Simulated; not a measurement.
# How settings change the result for generalised stacking fault on (111) (shuffle set) of a GaAs-GaSb solid solution (48 atoms), part 2 of 2

Aim: see how far forces, energy and pressure of generalised stacking fault on (111) (shuffle set) of a GaAs-GaSb solid solution (48 atoms) move when the settings change, and what each change costs. A setting counts as converged where the r.m.s. difference of forces stays under 1 % of the r.m.s. force.

Kohn-Sham DFT, PBE, PAW (set soft_2), plane waves.

The cell: 24 Ga, 10 Sb and 14 As. The host structure and its lattice constant were typed by rule, without a check against the phase diagram. No spin–orbit coupling is included.

So far. Step 9 (Functional r2SCAN (500 eV)): Forces differ from the reference by 46 meV/Å r.m.s., 8.4 % of their size; the pressure by -2.5 GPa. It took 2.8 min and 9 cycles; the reference's time can't be set against it, since the two runs asked for unlike analyses. Step 10 (Support functions medium): Forces differ from the reference by 0.43 meV/Å r.m.s., 0.081 % of their size, well within a tolerance of 1 %; the energy by -1.5 meV/atom.

## Step 12: The reference in detail (continued)

Valence density in the ca plane at fractional y = 0.000, with atoms of Ga and As and Sb within 0.2 Å of it. It is the smooth field of the valence electrons, not physical close to the nuclei.

Values in e/Å³, 12 rows by 16 columns, each cell a mean:
```
 1  9  0  0  0  0  0  0  4  4  0  2  0  0  0  0
 0  1  0  0  0  0  0  0  7  9  1 12  1  0  0  0
 0  0  0  0  0  0  0  0  0  0  0  3  1  0  0  0
 0  0  0  0  0  0  0  0  0  0  0  0  0  0  0  0
 0  0  0  0  0  0  0  0  0  0  0  0  0  0  0  0
 1  9  0  0  0  0  0  0  0  0  0  0  0  0  0  0
 1 11  0  0  0  0  0  0  4  4  0  2  0  0  0  0
 0  1  0  0  0  0  0  0  7  9  1 16  1  0  0  0
 0  0  0  0  0  0  0  0  0  0  0  3  1  0  0  0
 0  0  0  0  0  0  0  0  0  0  0  0  0  0  0  0
 0  1  0  0  0  0  0  0  0  0  0  0  0  0  0  0
 1  7  0  0  0  0  0  0  0  0  0  0  0  0  0  0
```
Columns run along c (16.0 Å, from fractional 0.00 to 0.79 of the cell), rows up along a (8.3 Å). Atoms in or near the plane, at fractional coordinates: As at (0.06, 0.48), Sb at (0.06, 0.98), Ga at (0.44, 0.39), As at (0.56, 0.36), Ga at (0.44, 0.89), Sb at (0.56, 0.86).

Mean Löwdin charges: As -0.03, Ga -0.10, Sb +0.39 e. Charges this small depend on the projection, at times even in sign. Just under the Fermi level the largest share is As p (40 % of the projected weight), just over it Ga p (31 % of the projected weight).

## Step 13: Distances and neighbours

Bonds and neighbours are counted at the geometry of the runs.

Density 5.46 g/cm³, 24.96 Å³ an atom.

g(r), total and by pair (bins of 0.2 Å):

| r (Å) | total | Ga-Ga | Ga-As | Ga-Sb | As-As | As-Sb | Sb-Sb |
| --- | --- | --- | --- | --- | --- | --- | --- |
| 2.50 | 5.95 | 0.00 | 12.00 | 11.80 | 0.00 | 0.00 | 0.00 |
| 2.70 | 0.00 | 0.00 | 0.00 | 0.00 | 0.00 | 0.00 | 0.00 |
| 2.90 | 0.00 | 0.00 | 0.00 | 0.00 | 0.00 | 0.00 | 0.00 |
| 3.10 | 0.00 | 0.00 | 0.00 | 0.00 | 0.00 | 0.00 | 0.00 |
| 3.30 | 0.31 | 0.00 | 0.53 | 0.74 | 0.00 | 0.00 | 0.00 |
| 3.50 | 0.26 | 0.52 | 0.00 | 0.00 | 0.00 | 0.80 | 0.74 |
| 3.70 | 0.00 | 0.00 | 0.00 | 0.00 | 0.00 | 0.00 | 0.00 |
| 3.90 | 0.00 | 0.00 | 0.00 | 0.00 | 0.00 | 0.00 | 0.00 |
| 4.10 | 6.40 | 12.80 | 0.00 | 0.00 | 13.45 | 13.00 | 11.20 |
| 4.30 | 0.24 | 0.00 | 0.37 | 0.62 | 0.00 | 0.00 | 0.00 |
| 4.50 | 0.06 | 0.08 | 0.00 | 0.10 | 0.00 | 0.16 | 0.00 |
| 4.70 | 0.27 | 0.54 | 0.00 | 0.00 | 0.23 | 0.48 | 1.33 |
| 4.90 | 4.45 | 0.00 | 9.25 | 8.35 | 0.00 | 0.00 | 0.00 |
| 5.10 | 0.00 | 0.00 | 0.00 | 0.00 | 0.00 | 0.00 | 0.00 |
| 5.30 | 0.12 | 0.00 | 0.10 | 0.43 | 0.00 | 0.00 | 0.00 |
| 5.50 | 0.22 | 0.44 | 0.00 | 0.00 | 0.33 | 0.23 | 1.27 |
| 5.70 | 0.00 | 0.00 | 0.00 | 0.00 | 0.00 | 0.00 | 0.00 |
| 5.90 | 1.48 | 2.91 | 0.08 | 0.00 | 2.99 | 3.29 | 1.67 |
| 6.10 | 0.43 | 0.17 | 0.55 | 0.88 | 0.13 | 0.27 | 0.00 |
| 6.30 | 2.65 | 0.17 | 5.10 | 5.15 | 0.00 | 0.09 | 0.74 |
| 6.50 | 0.01 | 0.00 | 0.03 | 0.00 | 0.00 | 0.00 | 0.00 |
| 6.70 | 0.30 | 0.00 | 0.57 | 0.62 | 0.00 | 0.00 | 0.00 |
| 6.90 | 0.21 | 0.42 | 0.00 | 0.00 | 0.21 | 0.65 | 0.20 |
| 7.10 | 3.87 | 7.70 | 0.00 | 0.00 | 8.35 | 7.45 | 7.40 |
| 7.30 | 0.16 | 0.03 | 0.35 | 0.26 | 0.00 | 0.00 | 0.00 |
| 7.50 | 1.77 | 0.71 | 2.90 | 2.73 | 0.53 | 0.86 | 0.69 |
| 7.70 | 0.77 | 0.00 | 1.64 | 1.40 | 0.00 | 0.00 | 0.00 |
| 7.90 | 0.52 | 0.39 | 0.69 | 0.83 | 0.46 | 0.05 | 0.00 |

Bonds by pair of elements; cutoffs follow the first minimum of g(r), held within bounds set by covalent radii, and pairs that aren't listed don't count as bonded (cutoffs were set anew for this text, so counts can differ from the run's own analysis):

| pair A-B | cutoff (Å) | bonds | mean length (Å) | spread (Å) | shortest (Å) | B about A | A about B |
| --- | --- | --- | --- | --- | --- | --- | --- |
| Ga-As | 2.98 | 54 | 2.53 | 0.015 | 2.50 | 2.25 | 3.86 |
| Ga-Sb | 3.05 | 38 | 2.53 | 0.015 | 2.50 | 1.58 | 3.8 |

How many atoms have how many bonded neighbours:

| element | mean | 3 | 4 |
| --- | --- | --- | --- |
| As | 3.86 | 2 | 12 |
| Ga | 3.83 | 4 | 20 |
| Sb | 3.8 | 2 | 8 |

Rings of the network by King's shortest-path rule, up to 12 atoms, one path for each pair of neighbours; H, halogens, alkali and alkaline-earth atoms are left out, and the last column divides by all other atoms, bonded or not:

| ring size (atoms) | rings | per network atom |
| --- | --- | --- |
| 6 | 84 | 1.75 |

With the cutoffs above, 86 % of As atoms have 4, 83 % of Ga atoms have 4 and 80 % of Sb atoms have 4 bonded neighbours. All rings counted have 6 atoms.

A closer look about Ga27, picked at random: 8 atoms, nearest first, numbered in the order of the input, with positions taken from that point.

| atom | x | y | z | distance (Å) | bonds | Löwdin charge (e) | Fx | Fy | Fz (eV/Å) |
| --- | --- | --- | --- | --- | --- | --- | --- | --- | --- |
| Ga27 | 0.00 | 0.00 | 0.00 | 0.00 | 4 | 0.05 | 0.22 | 0.10 | -0.12 |
| As8 | 0.02 | -2.37 | -0.86 | 2.52 | 4 | -0.01 | 0.06 | -0.04 | 0.19 |
| As24 | -2.04 | 1.21 | -0.85 | 2.52 | 4 | 0.00 | 0.04 | 0.07 | 0.08 |
| As28 | 0.04 | 0.02 | 2.52 | 2.52 | 4 | -0.02 | -0.13 | -0.10 | 0.14 |
| As12 | 2.10 | 1.22 | -0.85 | 2.57 | 4 | -0.01 | -0.12 | -0.20 | 0.10 |
| Ga25 | -2.03 | -3.55 | -0.03 | 4.09 | 4 | -0.04 | -0.12 | -0.02 | -1.02 |
| Ga15 | -4.09 | 0.02 | -0.02 | 4.09 | 4 | -0.04 | -0.15 | -0.02 | -1.23 |
| Ga41 | -2.05 | -1.19 | 3.36 | 4.11 | 4 | -0.24 | 1.16 | 0.79 | -0.31 |

The column of bonds counts only the pairs Ga-As within 2.98 Å, Ga-Sb within 3.05 Å; other neighbours, such as metal atoms beside each other in a compound, aren't counted, and periodic images can show an atom twice.

## Step 14: Summary of results

```json
{
  "free energy per atom": "-4658.9166 eV/atom",
  "density": "5.46 g/cm³",
  "pressure": "3.489 GPa",
  "r.m.s. force component": "0.5407 eV/Å",
  "wall time of the 9 DFT runs": "25 min"
}
```

**Reading.** Tightening the reference moves its forces by 0.013 % with a cutoff of 600 eV, 3.9 % with the k-mesh 3×3×2 and 0.001 % with the preset high at the same cutoff, so it isn't converged in k-sampling. Of the other numerical variants, support functions medium (0.081 %), support functions low (0.085 %) and cutoff 350 eV (0.19 %) stay within 1 % of the reference; Γ point alone (27 %) lies over 1 %. The change to functional r2SCAN (500 eV) moves the forces by 46 meV/Å r.m.s. (8.4 %). At 48 atoms the fastest of the runs at a preset level, support functions low, takes roughly 2.2 times the time of plane waves (whose run also made extra analyses, so the like-for-like ratio is larger), in 16 SCF cycles against 9. Differences between support functions and plane waves include what basis error the plane-wave run still has.

10 levels are partly filled, by over 2 % (on the run's k-points): no clear gap opens at this level. With the cutoffs above, 86 % of As atoms have 4, 83 % of Ga atoms have 4 and 80 % of Sb atoms have 4 bonded neighbours.

**Limits.** The geometry was built by rule, was displaced at random and isn't relaxed at this level: its force components are 0.54 eV/Å r.m.s. The pressure of 3.5 GPa belongs to a cell and atoms that aren't relaxed at this level.

Wall times in the study that this comes from, which may hold more runs than are used here (Ga12Sb5As7, 48 atoms), all on 4 threads of Arm Neoverse V1, shared host:

| run | level | k-mesh | cutoff | runs | wall time |
| --- | --- | --- | --- | --- | --- |
| SCF and DOS | PBE | 2×2×1 | 420 eV | 2 | 95 s to 1.7 min each |
| SCF and DOS | PBE | 2×2×1 | 350 eV | 1 | 71 s |
| SCF and DOS | PBE | 2×2×1 | 600 eV | 1 | 2.6 min |
| SCF and DOS | PBE | 3×3×2 | 420 eV | 1 | 7.1 min |
| SCF | PBE, low-accuracy support functions | 2×2×1 | 420 eV | 1 | 3.5 min |
| SCF and DOS (altered settings) | PBE | 1×1×1 | 420 eV | 1 | 22 s |
| SCF and DOS | r2SCAN | 2×2×1 | 500 eV | 1 | 2.8 min |
| SCF | PBE, medium-accuracy support functions | 2×2×1 | 420 eV | 1 | 4 min |

[Logs are printed without paths, hosts, clocks, repeated set-up lines and the standing remarks that a program may print on its own settings, such as how far it seeks lower states.]

[Hosts, paths, dates, database ids (printed as entryN), source tags and the programs' standing remarks are cut or masked in the printed files.]
